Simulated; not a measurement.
# Band gap of SnO2 (2H monolayer) from density functionals to GW, part 2 of 2

Aim: the gap of SnO2 (2H monolayer) at several levels of theory on one structure, with the time that each takes.

Density functionals, hybrids and G0W0, plane waves, PAW. Known limits of the many-body steps: finite bands, screening cutoff and k mesh; no spin-orbit coupling in G0W0; screening cutoff under 40 eV in some runs; crude mesh.

So far. Step 5 (HSE06 on the 6×6×1 mesh): Over mesh and listed points the gap is 2.028 eV, from k = (0.333, 0.333, 0.000) to k = Γ. The least direct gap found is 2.707 eV, at k = Γ. HSE06 against PBEsol: 2.028 − 0.692 = +1.336 eV. The runs also differ in mesh (9×9×1 and 6×6×1), so how much of this comes from the functional alone is not known. The program's warnings for this run: metallic iterate.

In doubt: masses and optical values from hybrid runs of this build are listed as unsure, which bears on the screening that GW takes from such a start.

**7. G0W0@PBEsol, 6×6×1 mesh, 442 empty bands, screening to 90 eV, PAW set soft_1 files**

G0W0 replaces the xc potential by a self-energy built once from the orbitals of the start. Levels are corrected in the window of bands that the input names, at points of the mesh.

This step: G0W0 on PBEsol, plane waves, PAW; PAW set soft_1.

Input file input.yaml:

```yaml
crystal:
  lattice:
    - [3.0633657874, 0.0, 0.0]
    - [-1.5316828937, 2.652952593, 0.0]
    - [0.0, 0.0, 28.1]
  atoms:
    - { symbol: Sn, position: [0.3333333333, 0.6666666667, 0.5] }
    - { symbol: O, position: [0.6666666667, 0.3333333333, 0.5434533073] }
    - { symbol: O, position: [0.6666666667, 0.3333333333, 0.4565466927] }
  periodic: [true, true, false]
kpoints:
  mp_grid: { grid: [6, 6, 1] }
hamiltonian:
  xc: pbesol
  pseudopotentials: { kind: paw, paw: { folder: soft_1 }, xc_functional: pbe }
scf:
  occupations: { method: fixed }
  convergence: { dr2_threshold: 1.0e-10 }
gw:
  n_empty_bands: 442
  ecut_chi: 90.0
  qp_bands: [v2, c2]
  qp_kpoints: band_edges
  screening: { model: contour_deformation }
```

Run with:

```console
dft run input.yaml --threads 8 --pin off --max-ram 17510MiB --backend cpu --events-out ev --progress --plain --runs-dir out
```

Numbers of over 12 decimals in the logs are rounded to 6 here.

The log of the run:

```text
[...]
Crystal: 3 atoms, lattice volume = 228.368 Å³
Basis set: ecut = 420 eV, 4437 PW (Γ)
Bands: 17, of which v1, the nominal top of the filled ones, is band 13 counted from 1 (12 counted from 0)
Symmetry: 12 space group operations
[...]
k-points: 7 of 36 (time reversal used)
[...]
5    15     -3.2954   -12.4026    -4.0337   -17.7767  0.7528    -1.8448    -1.9551  root ?
     6    12    -10.5024   -24.8897     4.3360   -19.7317  0.7060   -11.3693   -11.3244  root *
     6    13     -8.5085   -26.4270     4.8016   -20.8618  0.6936    -9.2970    -9.2721  root *
     6    14     -3.6554   -12.0263    -3.7674   -17.0836  0.7511    -2.2738    -2.3654  root *
     6    15     -3.5773   -15.3186    -3.9555   -20.8137  0.7392    -1.8690    -2.0377  root * ?
[key lines of the parts left out:]
SCF converged after 10 iterations
Free energy (F): -7069.608111 eV
Fermi energy:    -8.508514 eV
```

Run time: 1.8 min. Hardware: 8 threads of Arm Neoverse V2, shared host; peak memory 5.5 GiB; 13 min of CPU time.

Numbers from this step:

```
bands summed                                    : 455
plane waves in the screening matrix             : 457
G0W0 gap over the corrected points              : 2.496 eV
k of the valence top                            : 0.3333, 0.3333, 0
k of the conduction bottom                      : 0, 0, 0
starting gap on the mesh                        : 0.6913 eV
Z at the valence top                            : 0.6936
Z at the conduction bottom                      : 0.7445
least direct G0W0 gap over the corrected points : 3.240 eV
```

Over all 7 irreducible mesh points the G0W0 gap is 2.496 eV, from k = (0.333, 0.333, 0.000) to k = Γ. The PBEsol gap of this run on the mesh is 0.691 eV. The two states that bound the G0W0 gap lie that far apart at the start, so the correction of the gap is 2.496 − 0.691 = +1.805 eV. The program's warnings for this run: eigensolver not converged; metallic iterate. The program marks 4 of the 28 corrected levels as in doubt (energies apart, Σc rises), neither edge state among them.

**8. G0W0@HSE06, 6×6×1 mesh, 205 empty bands, screening to 54 eV, PAW set soft_1 files**

This step: G0W0 on HSE06, plane waves, PAW; PAW set soft_1.

input.yaml, the sections that differ from step 7:

```yaml
hamiltonian:
  xc: hse06
  pseudopotentials: { kind: paw, paw: { folder: soft_1 } }
scf:
  occupations: { method: fixed }
gw:
  n_empty_bands: 205
  ecut_chi: 54.0
  qp_bands: [v2, c2]
  qp_kpoints: band_edges
  screening: { model: contour_deformation }
# crystal, kpoints: as in step 7
```

The log of the run:

```text
[...]
Crystal: 3 atoms, lattice volume = 228.368 Å³
Basis set: ecut = 420 eV, 4437 PW (Γ)
Bands: 17, of which v1, the nominal top of the filled ones, is band 13 counted from 1 (12 counted from 0)
Symmetry: 12 space group operations
[...]
k-points: 7 of 36 (time reversal used)
[...]
1    14     -6.3980   -14.2724    -2.0996   -17.8224  0.8118    -4.9168    -4.9475  root
     1    15     -0.9206    -7.8215    -3.1869   -12.0202  0.8381     0.0864     0.0912  root
[...]
6    12    -11.7169   -24.9690     3.8678   -20.9490  0.7596   -11.8696   -11.8691  root
     6    13     -9.7586   -26.5307     4.2685   -22.2345  0.7612    -9.7862    -9.7862  root
     6    14     -3.2312   -11.3859    -3.1841   -15.9415  0.8115    -1.8257    -1.8597  root
     6    15     -2.9264   -14.7252    -3.2272   -19.6932  0.8046    -1.1185    -1.1856  root
[key lines of the parts left out:]
Free energy (F): -7160.481999 eV
Fermi energy:    -9.758564 eV
```

Wall time 66 s (8 threads); peak memory 2.4 GiB; 7.8 min of CPU time.

This step gave:

```
bands summed                                    : 218
plane waves in the screening matrix             : 195
G0W0 gap over the corrected points              : 3.348 eV
k of the valence top                            : 0.3333, 0.3333, 0
k of the conduction bottom                      : 0, 0, 0
starting gap on the mesh                        : 2.028 eV
Z at the valence top                            : 0.7612
Z at the conduction bottom                      : 0.8195
least direct G0W0 gap over the corrected points : 3.944 eV
```

Over all 7 irreducible mesh points the G0W0 gap is 3.348 eV, from k = (0.333, 0.333, 0.000) to k = Γ. The HSE06 gap of this run on the mesh is 2.028 eV. The two states that bound the G0W0 gap lie that far apart at the start, so the correction of the gap is 3.348 − 2.028 = +1.320 eV. G0W0@HSE06 against G0W0@PBEsol with 218 bands (a further run, in the table below): 3.348 − 2.521 = +0.827 eV, with the same mesh, files and cutoffs, and both edges at the same k points. The program's warnings for this run: metallic iterate.

**9. Gap and time by level**

Each gap is the least one over the points named; times are wall times on shared hosts, not benchmarks. A G0W0 time includes the run's own self-consistent start. Runs with listed points see these and the mesh alone, so an edge that moves elsewhere is missed. Rows marked * are further runs, not shown as steps, whose inputs differ from the G0W0 step on the same start in the columns given; solver thresholds can differ too.

| level | mesh | files, cutoff | bands summed, screening | points | gap (eV) | valence top | conduction bottom | least direct gap (eV) | time |
| --- | --- | --- | --- | --- | --- | --- | --- | --- | --- |
| PBEsol | 9×9×1 | soft_1 PAW, 420 eV | - | mesh and path | 0.692 | (0.333, 0.333, 0.000) | Γ | 1.418 | 1.7 s |
| PBEsol+SOC | 9×9×1 | soft_1 PAW, 420 eV | - | mesh and path | 0.694 | (0.333, 0.333, 0.000) | Γ | 1.421 | 9.7 s |
| r2SCAN | 9×9×1 | soft_1 PAW, 500 eV | - | mesh and listed points | 1.109 | (0.333, 0.333, 0.000) | Γ | 1.839 | 2.7 s |
| HSE06 | 6×6×1 | soft_1 PAW, 420 eV | - | mesh and listed points | 2.028 | (0.333, 0.333, 0.000) | Γ | 2.707 | 13 s |
| PBE0 | 6×6×1 | soft_1 PAW, 420 eV | - | mesh and listed points | 2.762 | (0.333, 0.333, 0.000) | Γ | 3.433 | 12 s |
| G0W0@PBEsol* | 6×6×1 | soft_1 PAW, 420 eV | 85, 27 eV | all 7 irreducible mesh points | 2.834 | (0.333, 0.333, 0.000) | Γ | 3.423 | 5.6 s |
| G0W0@PBEsol* | 6×6×1 | soft_1 PAW, 420 eV | 218, 54 eV | all 7 irreducible mesh points | 2.521 | (0.333, 0.333, 0.000) | Γ | 3.162 | 20 s |
| G0W0@PBEsol | 6×6×1 | soft_1 PAW, 420 eV | 455, 90 eV | all 7 irreducible mesh points | 2.496 | (0.333, 0.333, 0.000) | Γ | 3.240 | 1.8 min |
| G0W0@PBEsol* | 6×6×1 | soft_1 PAW, 420 eV | 826, 135 eV | all 7 irreducible mesh points | 2.564 | (0.333, 0.333, 0.000) | Γ | 3.292 | 7.5 min |
| G0W0@PBEsol* | 9×9×1 | soft_1 PAW, 420 eV | 218, 54 eV | 11 of 12 irreducible mesh points | 2.605 | (0.333, 0.333, 0.000) | Γ | 3.246 | 67 s |
| G0W0@PBEsol* | 3×3×1 | soft_1 PAW, 420 eV | 218, 54 eV | all 3 irreducible mesh points | 1.825 | (0.333, 0.333, 0.000) | Γ | 2.530 | 6.3 s |
| G0W0@HSE06 | 6×6×1 | soft_1 PAW, 420 eV | 218, 54 eV | all 7 irreducible mesh points | 3.348 | (0.333, 0.333, 0.000) | Γ | 3.944 | 66 s |

**10. Outcome**

```json
{"PBEsol, over mesh and path": "0.692 eV", "PBEsol+SOC, over mesh and path": "0.694 eV", "r2SCAN, over mesh and listed points": "1.109 eV", "HSE06, over mesh and listed points": "2.028 eV", "PBE0, over mesh and listed points": "2.762 eV", "G0W0@PBEsol (455 bands, 6×6×1), over all 7 irreducible mesh points": "2.496 eV", "G0W0@HSE06, over all 7 irreducible mesh points": "3.348 eV", "known limits": "finite bands, screening cutoff and k mesh; no spin-orbit coupling in G0W0; screening cutoff under 40 eV in some runs; crude mesh"}
```

In words: The rows run from 0.692 eV (PBEsol) to 3.348 eV (G0W0@HSE06). They differ in mesh, plane-wave cutoff, bands and screening cutoff of G0W0 and the points over which the gap was sought as well as in level, so only pairs that share these are like for like. PBEsol+SOC against PBEsol: 0.694 − 0.692 = +0.002 eV, with the same mesh, set of files (read in its fully relativistic form for the spin-orbit run) and cutoff, and both edges at the same k points. PBE0 against HSE06: 2.762 − 2.028 = +0.734 eV, with the same mesh, files and cutoff, and both edges at the same k points. G0W0@HSE06 against G0W0@PBEsol with 218 bands: 3.348 − 2.521 = +0.827 eV, with the same mesh, files and cutoffs, and both edges at the same k points. G0W0@PBEsol (455 bands, 6×6×1) moves the gap of its own start on the mesh by 2.496 − 0.691 = +1.805 eV, between the same two levels. Both edges that PBEsol shows over mesh and path lie at k points where levels were corrected. Levels at other points were not corrected, so a lower G0W0 gap elsewhere in the zone is not ruled out. G0W0@HSE06 moves the gap of its own start on the mesh by 3.348 − 2.028 = +1.320 eV, between the same two levels. Both edges that HSE06 shows over mesh and listed points lie at k points where levels were corrected. Levels at other points were not corrected, so a lower G0W0 gap elsewhere in the zone is not ruled out. What spin-orbit coupling does to the G0W0 levels was not computed, so no sum with the G0W0 gap is formed. For G0W0@PBEsol: from 85 bands and 27 eV to 826 bands and 135 eV the gap moves by 2.564 − 2.834 = −0.270 eV (rung by rung 2.834, 2.521, 2.496, 2.564 eV); bands and screening cutoff rise together, so their parts are not told apart. The gap turns back along the series (2.834, 2.521, 2.496, 2.564 eV), so no line is drawn and the limit is not known. The other G0W0 rows are shown at one basis each (218 bands), so their distance from the limit is not known here. With the 9×9×1 mesh in place of the 6×6×1 mesh and all else as in the G0W0@PBEsol row with 218 bands, the gap differs by 2.605 − 2.521 = +0.084 eV, and that of the start by 0.692 − 0.691 = +0.001 eV. With the 3×3×1 mesh in place of the 6×6×1 mesh and all else as in the G0W0@PBEsol row with 218 bands, the gap differs by 1.825 − 2.521 = −0.696 eV, and that of the start by 0.659 − 0.691 = −0.032 eV. For G0W0@PBEsol (455 bands, 6×6×1): the program's warnings for this run: eigensolver not converged; metallic iterate. The program marks 4 of the 28 corrected levels as in doubt (energies apart, Σc rises), neither edge state among them. For G0W0@HSE06: the program's warnings for this run: metallic iterate. For the further run with 85 bands on the 6×6×1 mesh, the program warns: metallic iterate. For the further run with 218 bands on the 6×6×1 mesh, the program warns: metallic iterate. For the further run with 826 bands on the 6×6×1 mesh, the program warns: metallic iterate. For the further run with 218 bands on the 9×9×1 mesh, the program warns: metallic iterate. For the further run with 218 bands on the 3×3×1 mesh, the program warns: metallic iterate. The G0W0 runs are scalar-relativistic. G0W0 is shown with one set of atomic data (soft_1 PAW), so the error from the files is not known here. A screening cutoff under 40 eV is crude: G0W0@PBEsol with 85 bands at 27 eV. The 3×3×1 mesh is crude for this cell: the images of its supercell lie only 9 Å apart.

[Paths, hosts, dates, memory and timing lines, banners, echoed tables and standing remarks are left out of the program output.]

[Logs are printed without paths, hosts, clocks, repeated set-up lines and the standing remarks that a program may print on its own settings, such as how far it seeks lower states.]

[Runs of the session that timed out or met a known fault of the program may be left out.]

[Cells called generated may have been cut or substituted from an entry of the Crystallography Open Database or the Materials Project.]

[Hosts, paths, dates, database ids (printed as entryN), source tags and the programs' standing remarks are cut or masked in the printed files.]
